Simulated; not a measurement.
# Slab bands of 3 layers of Au on Cu(111), part 2 of 3

Wanted: the bands of 3 layers of Au on Cu(111), and its levels against the vacuum.

Plane-wave DFT, PBE, built-in PAW (the session's first sound run).

So far, work function, upper face (eV): step 2 (relaxing the slab) 5.22.

## 3. Bands and layer weights

Projections on the atoms tell how each level spreads over the atomic layers. In a slab this thin or layered, weight on the outer layers doesn't make a level a surface state.

input.yaml

```yaml
crystal:
  lattice:
    - [2.5526554801, 0.0, 0.0]
    - [1.27632774, 2.2106644929, 0.0]
    - [0.0, 0.0, 38.8423447177]
  atoms:
    - { symbol: Cu, position: [0.6666666667, 0.6666666667, 0.2314228804] }
    - { symbol: Cu, position: [0.0, 0.0, 0.2851025247] }
    - { symbol: Cu, position: [0.3333333333, 0.3333333333, 0.3390235332] }
    - { symbol: Cu, position: [0.6666666667, 0.6666666667, 0.3926823555] }
    - { symbol: Cu, position: [0.0, 0.0, 0.4463411777] }
    - { symbol: Cu, position: [0.3333333333, 0.3333333333, 0.5] }
    - { symbol: Cu, position: [0.6666666667, 0.6666666667, 0.5541380409] }
    - { symbol: Cu, position: [0.0, 0.0, 0.6076759502] }
    - { symbol: Au, position: [0.3333333333, 0.3333333333, 0.6712144109] }
    - { symbol: Au, position: [0.6666666667, 0.6666666667, 0.7542067681] }
    - { symbol: Au, position: [0.0, 0.0, 0.8431629171] }
kpoints:
  mp_grid: { grid: [18, 18, 1] }
  band_path:
    path: [[0, 0, 0], [0.5, 0, 0], [0.66666667, 0.33333333, 0], [0, 0, 0]]
    npoints: 24
hamiltonian:
  xc: pbe
scf:
  occupations: { method: fermi_dirac, width: 0.05 }
  convergence: { dr2_threshold: 1.0e-09 }
efield:
  axis: 3
  dipole_correction: true
  ramp_position: 0.97
  ramp_width: 0.06
output:
  fatbands: true
  dos: { projected: true, e_range: [-8, 5] }
  write_potential: true
  write_density: true
  volumetric_format: npy
  elf: true
```

Run with:

```bash
$ dft run input.yaml --threads 8 --pin off --max-ram 12288MiB --backend cpu --events-out ev --progress --plain --runs-dir out
```

Numbers of over 12 decimals in the logs are rounded to 6 here.

The program printed:

```text
[...]
Crystal: 11 atoms, lattice volume = 219.190 Å³
Basis set: ecut = 420 eV, 4383 PW (Γ)
Bands: 126, of which v1, the nominal top of the filled ones, is band 105 counted from 1 (104 counted from 0)
Symmetry: 6 space group operations
[...]
k-points: 37 of 324 (time reversal used)
[...]
SCF iter   1: F=—  HF=-92447.078669 eV  |F-HF|=—  |Δ(HF+E_count)|=         —  Δρ=9.14e-3  dr2=1.04e1  ethr=1.77e-3  p=-0.031 e·Å  D=-2.57e-2 V/Å  ΔV_dip=1.00 eV  dr2_dipole=7.37e0  V_vac-E_F(+/−)=5.20/4.18 eV  ⟨swp⟩=6.4  Hψ=18069  notcnv=0  defer=281
[...]
SCF iter  13: F=-92446.976351 eV  HF=-92446.976351 eV  |F-HF|=1.16e-10  |Δ(HF+E_count)|=  7.71e-10  Δρ=3.97e-7  dr2=5.35e-10  ethr=1.00e-12  p=-0.014 e·Å  D=-1.16e-2 V/Å  ΔV_dip=0.45 eV  dr2_dipole=8.66e-11  V_vac-E_F(+/−)=5.23/4.78 eV  ⟨swp⟩=12.7  Hψ=19844  notcnv=0
[...]
SCF 1 converged in 13 iterations: F = -92446.976351 eV  dr2 = 5.35e-10
[...]
NSCF: frozen V_eff on 73 k-points
efield: sawtooth ramp at fractional position 0.9700 (kept from the solve that this one continues, or follows in the run), width 0.0600; the density the first Hamiltonian is built on has a dipole p = -0.014 e·Å; the dipole correction subtracts the counter field D = -1.16e-2 V/Å, which shifts the + side's vacuum level by +0.45 eV against the − side's; the planar-averaged density in the ramp window peaks in size at 3.8e-5 e/Å³
[...]
SCF converged after 13 iterations
Free energy (F): -92446.976351 eV
[...]
Internal energy: -92446.951201 eV  (E = F + TS)
E sigma→0 (E₀):  -92446.963776 eV
Entropy (-TS):   -0.025150 eV (-2.286 meV/atom)
Fermi energy:    10.376070 eV
Dipole field:    D = -0.011612 V/Å  (p = -0.014065 e·Å, saw-weighted, corrected)
Work function:   Φ+ = 5.2305 eV   Φ− = 4.7798 eV
[...]
--- Band table (eV; the first three rows and the last of 37) ---
  k-point 0: bands = [... 101 lower, 8.5880, 8.5880, 8.7087, 8.7087, 8.7728, 8.7728, 8.7962, 8.7962, ... 17 higher]
  k-point 1: bands = [... 101 lower, 8.5122, 8.5898, 8.6024, 8.7110, 8.7323, 8.7697, 8.7746, 9.0491, ... 17 higher]
  k-point 2: bands = [... 101 lower, 8.4512, 8.5943, 8.6733, 8.6941, 8.7168, 8.7794, 9.0187, 9.5838, ... 17 higher]
  k-point 36: bands = [... 101 lower, 13.6786, 13.8331, 13.8346, 13.8791, 14.1073, 14.4750, 14.7393, 15.3003, ... 17 higher]
```

The job ended after 2.1 min (8 threads of Arm Neoverse N1, shared host; peak memory 2.5 GiB; 17 min of CPU time).

This step gave:

```
energy at zero smearing        : -92446.9638 eV
work function, upper face      : 5.231 eV
work function, lower face      : 4.780 eV
dipole along the normal        : -0.01407 e·Å
step between the vacuum levels : 0.4507 eV
```

The density of states has structure finer than the step of the table below, so its rows give means over 0.5 eV, whole bins alone (the curve runs from -8 to 2 eV). Peaks (eV: height): -2.85: 46.0, -2.72: 44.1, -2.36: 40.9, -2.20: 38.9, -2.01: 34.5, -1.87: 38.9, -1.65: 52.9.

Density of states against energy, zero at the Fermi level; means over each step:

energy (eV), density of states (states/eV a cell) and a bar:
```
     -7.5        3.8 #
     -7.0        3.5 
     -6.5        5.0 ##
     -6.0        5.1 ##
     -5.5        8.5 #####
     -5.0       11.0 #######
     -4.5       15.8 ############
     -4.0       20.8 ################
     -3.5       24.7 ####################
     -3.0       35.5 ##############################
     -2.5       33.8 ############################
     -2.0       33.5 ############################
     -1.5       24.4 ####################
     -1.0        4.3 #
     -0.5        3.6 #
      0.0        3.3 
      0.5        3.2 
      1.0        3.0 
      1.5        3.1
```

Projected DOS per atom over height of the atomic layer and energy from the Fermi level. Layers: Cu Cu Cu Cu Cu Cu Cu Cu Au Au Au from below.

Ten even steps from '_' (0.05 states/eV) to '@' (4.99 states/eV), each cell a mean:
```
______________________
______________________
______________________
______________________
______________________
______________________
______________________
====----------::____..
@@############@@..::::
##++********++##::--**
@@##**********##::**++
==++**********++------
--==--====--==----::::
::============----::--
..::::::::::::::----::
__............__--::==
________________::++--
________________----__
________________==....
________________::....
________________....::
________________..::..
```
Columns: height of the atomic layer (Å) from 8.99 to 32.8 (not evenly spaced); rows upwards: energy from the Fermi level (eV) from -7.96 to 1.95.

Shares of the projected weight; 11 atomic layers. Electronic bands along the path, in eV, zero at the Fermi level:

| point | band 101 | band 102 | band 103 | band 104 | band 105 | band 106 | band 107 | band 108 |
| --- | --- | --- | --- | --- | --- | --- | --- | --- |
| Γ | -1.84 | -1.79 | -1.79 | -1.67 | -1.67 | -1.60 | -1.60 | -1.58 |
| halfway | -1.95 | -1.89 | -1.77 | -1.64 | -1.61 | -1.58 | -1.10 | -0.35 |
| M | -0.15 | 0.32 | 0.69 | 0.95 | 1.16 | 1.31 | 1.47 | 1.49 |
| halfway | 1.14 | 1.39 | 1.64 | 1.91 | 2.20 | 2.52 | 2.80 | 3.48 |
| K | 3.30 | 3.30 | 3.46 | 3.46 | 3.50 | 3.73 | 4.10 | 4.36 |
| halfway | -1.72 | -1.67 | -1.65 | -1.59 | -1.38 | -1.19 | -0.70 | 0.13 |
| Γ | -1.84 | -1.79 | -1.79 | -1.67 | -1.67 | -1.60 | -1.60 | -1.58 |

Of the projections kept (top two layers, bottom two layers, interior), the largest for each band there; the rest of the weight can lie on other orbitals:

| point | band 101 | band 102 | band 103 | band 104 | band 105 | band 106 | band 107 | band 108 |
| --- | --- | --- | --- | --- | --- | --- | --- | --- |
| Γ | top two layers 0.99 | interior 0.81 | interior 0.81 | interior 0.80 | interior 0.80 | bottom two layers 0.63 | bottom two layers 0.63 | top two layers 1.00 |
| M | top two layers 1.00 | interior 0.88 | interior 0.84 | interior 0.79 | interior 0.76 | interior 0.81 | interior 0.59 | bottom two layers 0.55 |
| K | interior 0.89 | interior 0.99 | interior 0.65 | interior 0.54 | interior 0.99 | interior 0.78 | interior 0.97 | bottom two layers 0.88 |
| Γ | top two layers 0.99 | interior 0.81 | interior 0.81 | interior 0.80 | interior 0.80 | bottom two layers 0.63 | bottom two layers 0.63 | top two layers 1.00 |

Surface states, by row:

| point | level (eV from the Fermi level) | share on the top two layers | share on the bottom two layers |
| --- | --- | --- | --- |
| Γ | -2.679 | 0 | 0.9348 |
| Γ | -2.679 | 0 | 0.9348 |
| Γ | -1.84 | 0.9852 | 0.00247 |
| Γ | -1.84 | 0.9852 | 0.00247 |
| Γ | -1.58 | 1 | 2.00e-6 |
| Γ | -1.58 | 1 | 2.00e-6 |
| Γ | -0.6001 | 2.05e-4 | 0.6893 |
| K | -2.764 | 0 | 0.9911 |
| K | -2.714 | 0 | 0.9874 |
| K | -2.688 | 0.6839 | 1.00e-6 |
| K | -2.479 | 0.9999 | 0 |
| K | -2.126 | 9.01e-5 | 0.8807 |
| M | -2.682 | 0.7029 | 0.09309 |
| M | -2.484 | 0.89 | 0.02686 |
| M | -2.399 | 0.8682 | 0.03258 |
| M | -1.331 | 0 | 0.9963 |
| M | -0.383 | 1 | 0 |
| M | -0.1456 | 1 | 0 |

Valence density in the ca plane at fractional y = 0.000, with atoms of Cu and Au within 0.2 Å of it. It is the smooth field of the valence electrons, not physical close to the nuclei.

Values in e/Å³, 5 rows by 16 columns, each cell a mean:
```
14  2  0  0  0  0  8  8  0  1  0  0  0  0  0  4
 1  0  1  0  1  0  1  1  0  1  0  0  1  1  0  1
 0  0  1  0  1  1  0  0  0  2  0  0  2  1  0  0
 3  1  0  0  0  0  2  2  0  1  0  0  1  0  0  2
26  4  0  0  0  0 15 15  0  0  0  0  0  0  0  5
```
Columns run along c (16.0 Å, from fractional 0.43 to 0.85 of the cell), rows up along a (2.6 Å). Atoms in or near the plane, at fractional coordinates: Cu at (0.45, 0.00), Cu at (0.61, 0.00), Au at (0.84, 0.00).

ELF in the ca plane at fractional y = 0.000, with atoms of Cu and Au within 0.2 Å of it. It is the smooth field of the valence electrons, not physical close to the nuclei.

Ten even steps from '0' (0.06) to '9' (0.84), each cell a mean:
```
27621222222222221267311122221000122221001356
12211211112111121122111222322000223322001345
11112111112111112111111234432101234432100223
21122111111111112211111244542101344443100122
11112111112111112111111234442101244432100122
11111211112111111111101223332101233332100245
25521221122211221145211122221000122221001356
39831232222222221289410122221000122221001457
```
Columns run along c (16.0 Å, from fractional 0.43 to 0.85 of the cell), rows up along a (2.6 Å). Atoms in or near the plane, at fractional coordinates: Cu at (0.45, 0.00), Cu at (0.61, 0.00), Au at (0.84, 0.00).

Electrostatic potential energy in the ca plane at fractional y = 0.000, with atoms of Cu and Au within 0.2 Å of it. With pseudopotentials it is smooth inside the atoms' cores, unlike the true potential.

Values in eV, 5 rows by 16 columns, each cell a mean:
```
-34  -7  10  12  11  10 -22 -22  10   6  12  13   6  11  13 -18
 -2   7   1   7   3   5   3   3   8 -12   9  12 -10   5  14   1
  9  11  -5   4  -3   2  10  10   6 -21   7  11 -18   1  14   9
-15   2   6   9   7   8  -7  -7   9  -4  10  12  -2   8  14  -7
-38 -12  11  12  12  11 -27 -27  10   8  12  13   9  12  13 -22
```
Columns run along c (16.0 Å, from fractional 0.43 to 0.85 of the cell; values clipped at the 3rd and 97th percentile), rows up along a (2.6 Å). Atoms in or near the plane, at fractional coordinates: Cu at (0.45, 0.00), Cu at (0.61, 0.00), Au at (0.84, 0.00).

The work function of the upper face is 5.23 eV.

## 4. With spin-orbit coupling

This step: plane-wave DFT, PBE, fully relativistic PAW with spin-orbit coupling.

Heavy atoms split their bands by spin-orbit coupling, so the bands are run again with fully relativistic files.

input.yaml, the sections that differ from step 3:

```yaml
hamiltonian:
  xc: pbe
  pseudopotentials: { kind: paw_fr }
magnetization:
  noncollinear: true
  spin_orbit: true
scf:
  occupations: { method: fermi_dirac, width: 0.05 }
  convergence: { dr2_threshold: 1.0e-08 }
output:
  fatbands: true
  write_potential: true
  write_density: true
  volumetric_format: npy
kpoints:
  mp_grid: { grid: [18, 18, 1] }
  band_path:
    path: [[0, 0, 0], [0.5, 0, 0], [0.66666667, 0.33333333, 0], [0, 0, 0]]
    npoints: 14
# crystal, efield: as in step 3
```

The program printed:

```text
[...]
non-collinear run that drives no moment, with spin-orbit: no starting moment large enough to seed its density (crystal.atoms[].spin), no starting occupations that ask for one, no magnetisation constraint and no magnetic field, so the semilocal B_xc is pinned to zero
Crystal: 11 atoms, lattice volume = 219.190 Å³
Basis set: ecut = 420 eV, 4383 PW (Γ)
Bands: 252, of which v1, the nominal top of the filled ones, is band 209 counted from 1 (208 counted from 0)
Symmetry: 6 space group operations + 6 with time reversal
[...]
k-points: 37 of 324 (time reversal used)
Projection manifold: j_resolved (fully-relativistic pseudo-atomic orbitals)
[...]
SCF iter   1: F=—  HF=-92570.483766 eV  |F-HF|=—  |Δ(HF+E_count)|=         —  Δρ=1.68e-1  dr2=4.75e1  dr2_m=0.00e0 (ungated)  ethr=3.10e-3  |M|=0.00e0 ∫|m|=0.00e0 μB  |m|>n=0.0e0 m-floor=0.0e0 τ_xc=0.0e0  β_m=1.00  p=0.000 e·Å  D=1.14e-5 V/Å  ΔV_dip=-0.00 eV  dr2_dipole=6.02e0  V_vac-E_F(+/−)=4.24/4.24 eV  ⟨swp⟩=9.3  Hψ=51653  notcnv=0  defer=746
[...]
spin=Noncollinear: LDOS preconditioning applied to the charge; magnetization (m_x, m_y, m_z) channels mix plain (no charge-response kernel on spin).
SCF iter   2: F=—  HF=-92617.816204 eV  |F-HF|=—  |Δ(HF+E_count)|=    4.73e1  Δρ=3.51e-1  dr2=3.02e2  dr2_m=0.00e0 (ungated)  ethr=3.10e-3  |M|=0.00e0 ∫|m|=0.00e0 μB  |m|>n=0.0e0 m-floor=0.0e0 τ_xc=0.0e0  β_m=0.51  p=-0.011 e·Å  D=-8.89e-3 V/Å  ΔV_dip=0.35 eV  dr2_dipole=1.21e2  V_vac-E_F(+/−)=4.28/3.93 eV  ⟨swp⟩=3.3  Hψ=23613  notcnv=0  defer=1142  recentre
[...]
SCF iter  15: F=-92562.431957 eV  HF=-92562.431957 eV  |F-HF|=3.32e-9  |Δ(HF+E_count)|=   9.39e-9  Δρ=1.47e-6  dr2=4.06e-9  dr2_m=0.00e0 (ungated)  ethr=4.78e-12  |M|=0.00e0 ∫|m|=0.00e0 μB  |m|>n=0.0e0 m-floor=0.0e0 τ_xc=0.0e0  p=-0.016 e·Å  D=-1.29e-2 V/Å  ΔV_dip=0.50 eV  dr2_dipole=3.06e-12  V_vac-E_F(+/−)=5.28/4.78 eV  ⟨swp⟩=13.1  Hψ=39303  notcnv=0
[...]
SCF 1 converged in 15 iterations: F = -92562.431957 eV  dr2 = 4.06e-9
[...]
SCF converged after 15 iterations
Magnetization: |M| = 0.0000 μB,  M = (+0.0000, +0.0000, +0.0000) μB
Absolute magnetization: 0.0000 μB (∫|m|)
  site 0: m = (+0.0000, +0.0000, +0.0000) μB, |m| = 0.0000 μB  (R = 1.05 Å)
  site 1: m = (+0.0000, +0.0000, +0.0000) μB, |m| = 0.0000 μB  (R = 1.05 Å)
  site 2: m = (+0.0000, +0.0000, +0.0000) μB, |m| = 0.0000 μB  (R = 1.05 Å)
  site 3: m = (+0.0000, +0.0000, +0.0000) μB, |m| = 0.0000 μB  (R = 1.05 Å)
  site 4: m = (+0.0000, +0.0000, +0.0000) μB, |m| = 0.0000 μB  (R = 1.05 Å)
  site 5: m = (+0.0000, +0.0000, +0.0000) μB, |m| = 0.0000 μB  (R = 1.05 Å)
  site 6: m = (+0.0000, +0.0000, +0.0000) μB, |m| = 0.0000 μB  (R = 1.05 Å)
  site 7: m = (+0.0000, +0.0000, +0.0000) μB, |m| = 0.0000 μB  (R = 1.05 Å)
  site 8: m = (+0.0000, +0.0000, +0.0000) μB, |m| = 0.0000 μB  (R = 1.05 Å)
  site 9: m = (+0.0000, +0.0000, +0.0000) μB, |m| = 0.0000 μB  (R = 1.05 Å)
  site 10: m = (+0.0000, +0.0000, +0.0000) μB, |m| = 0.0000 μB  (R = 1.05 Å)
Free energy (F): -92562.431957 eV
[...]
Internal energy: -92562.406184 eV  (E = F + TS)
E sigma→0 (E₀):  -92562.419071 eV
Entropy (-TS):   -0.025773 eV (-2.343 meV/atom)
Fermi energy:    10.378051 eV
Dipole field:    D = -0.012866 V/Å  (p = -0.015585 e·Å, saw-weighted, corrected)
Work function:   Φ+ = 5.2824 eV   Φ− = 4.7830 eV
[...]
--- Band table (eV; the first three rows and the last of 37) ---
  k-point 0: bands = [... 205 lower, 8.6654, 8.6734, 8.6734, 8.7294, 8.7294, 8.7770, 8.7770, 8.8358, ... 39 higher]
  k-point 1: bands = [... 205 lower, 8.6400, 8.6449, 8.7118, 8.7230, 8.7837, 8.7894, 8.7902, 8.8329, ... 39 higher]
  k-point 2: bands = [... 205 lower, 8.6856, 8.7059, 8.7111, 8.7434, 8.7439, 8.7861, 8.7938, 8.8760, ... 39 higher]
  k-point 36: bands = [... 205 lower, 13.8344, 13.8358, 13.8359, 13.8754, 13.8758, 14.1068, 14.1103, 14.4712, ... 39 higher]
```

Run time: 15 min. Hardware: 8 threads; peak memory 8.7 GiB.

Numbers from this step:

* energy at zero smearing: -92562.4191 eV
* work function, upper face: 5.282 eV
* work function, lower face: 4.783 eV
* dipole along the normal: -0.01559 e·Å
* step between the vacuum levels: 0.4994 eV

Shares of the projected weight; 11 atomic layers. Electronic bands along the path, in eV, zero at the Fermi level:

| point | band 205 | band 206 | band 207 | band 208 | band 209 | band 210 | band 211 | band 212 |
| --- | --- | --- | --- | --- | --- | --- | --- | --- |
| Γ | -1.71 | -1.71 | -1.70 | -1.70 | -1.65 | -1.65 | -1.60 | -1.60 |
| halfway | -1.74 | -1.72 | -1.65 | -1.64 | -1.57 | -1.57 | -1.56 | -1.54 |
| M | 0.64 | 0.64 | 0.93 | 0.93 | 1.14 | 1.14 | 1.26 | 1.26 |
| halfway | 1.64 | 1.65 | 1.90 | 1.91 | 2.19 | 2.21 | 2.51 | 2.52 |
| K | 3.46 | 3.46 | 3.46 | 3.46 | 3.50 | 3.50 | 3.73 | 3.73 |
| halfway | -1.63 | -1.62 | -1.55 | -1.52 | -1.33 | -1.33 | -1.16 | -1.13 |
| Γ | -1.71 | -1.71 | -1.70 | -1.70 | -1.65 | -1.65 | -1.60 | -1.60 |

Of the projections kept (top two layers, bottom two layers, interior), the largest for each band there; the rest of the weight can lie on other orbitals:

| point | band 205 | band 206 | band 207 | band 208 | band 209 | band 210 | band 211 | band 212 |
| --- | --- | --- | --- | --- | --- | --- | --- | --- |
| Γ | interior 0.83 | interior 0.83 | interior 0.91 | interior 0.91 | bottom two layers 0.68 | bottom two layers 0.68 | interior 0.83 | interior 0.83 |
| M | interior 0.85 | interior 0.85 | interior 0.79 | interior 0.79 | interior 0.76 | interior 0.76 | interior 0.73 | interior 0.73 |
| K | interior 0.65 | interior 0.65 | interior 0.54 | interior 0.55 | interior 0.99 | interior 0.99 | interior 0.77 | interior 0.78 |
| Γ | interior 0.83 | interior 0.83 | interior 0.91 | interior 0.91 | bottom two layers 0.68 | bottom two layers 0.68 | interior 0.83 | interior 0.83 |

Surface states, by row:

| point | level (eV from the Fermi level) | share on the top two layers | share on the bottom two layers |
| --- | --- | --- | --- |
| Γ | -2.792 | 0 | 0.9628 |
| Γ | -2.792 | 0 | 0.9628 |
| Γ | -2.583 | 2.52e-4 | 0.8815 |
| Γ | -2.583 | 2.52e-4 | 0.8815 |
| Γ | -2.261 | 0.6349 | 0.1243 |
| Γ | -2.261 | 0.6349 | 0.1243 |
| Γ | -2.023 | 0.7518 | 0.07322 |
| Γ | -2.023 | 0.7518 | 0.07322 |
| Γ | -1.79 | 0.3815 | 0.3092 |
| Γ | -1.79 | 0.3815 | 0.3092 |
| Γ | -1.649 | 0.04557 | 0.6757 |
| Γ | -1.649 | 0.04557 | 0.6757 |
| Γ | -1.448 | 0.6961 | 0.1103 |
| Γ | -1.448 | 0.6961 | 0.1103 |
| Γ | -1.402 | 0.9946 | 0 |
| Γ | -1.402 | 0.9946 | 0 |
| Γ | -1.144 | 1 | 0 |
| Γ | -1.144 | 1 | 0 |
| Γ | -0.5987 | 3.35e-4 | 0.6893 |
| Γ | -0.5987 | 3.35e-4 | 0.6893 |
| K | -2.875 | 0 | 0.9738 |
| K | -2.721 | 0 | 0.9916 |
| K | -2.714 | 0 | 0.9994 |
| K | -2.654 | 0 | 0.9734 |
| K | -2.567 | 0.8917 | 0 |
| K | -2.549 | 0.8547 | 0 |
| K | -2.317 | 0.9979 | 4.70e-5 |
| K | -2.314 | 0.9658 | 8.91e-5 |
| K | -2.154 | 4.01e-5 | 0.8892 |
| K | -2.093 | 1.20e-5 | 0.9448 |
| M | -2.375 | 0.6057 | 0.1001 |
| M | -2.375 | 0.6057 | 0.1001 |
| M | -2.024 | 0.9413 | 0.02092 |
| M | -2.024 | 0.9413 | 0.02092 |
| M | -1.316 | 7.01e-6 | 0.9736 |
| M | -1.316 | 7.01e-6 | 0.9736 |
| M | -0.3475 | 0.9949 | 7.17e-4 |
| M | -0.3475 | 0.9949 | 7.17e-4 |
| M | -0.1106 | 0.9981 | 2.92e-4 |
| M | -0.1106 | 0.9981 | 2.92e-4 |

The work function of the upper face is 5.28 eV.

(Part 2 of 3 ends here.)

[Logs are printed without paths, hosts, clocks, repeated set-up lines and the standing remarks that a program may print on its own settings, such as how far it seeks lower states.]

[Hosts, paths, dates, database ids (printed as entryN), source tags and the programs' standing remarks are cut or masked in the printed files.]

[Maps of the electrostatic potential energy from the program leave out the sawtooth potential of an applied field or a dipole correction, so their vacuum need not be flat; planar profiles and work functions include it.]

[The density of states shown here was stored with 400 of the rows of the run's finer table, so its peaks can read low, often by over a quarter, or be missed, and its means over a window can be off by a tenth or more.]
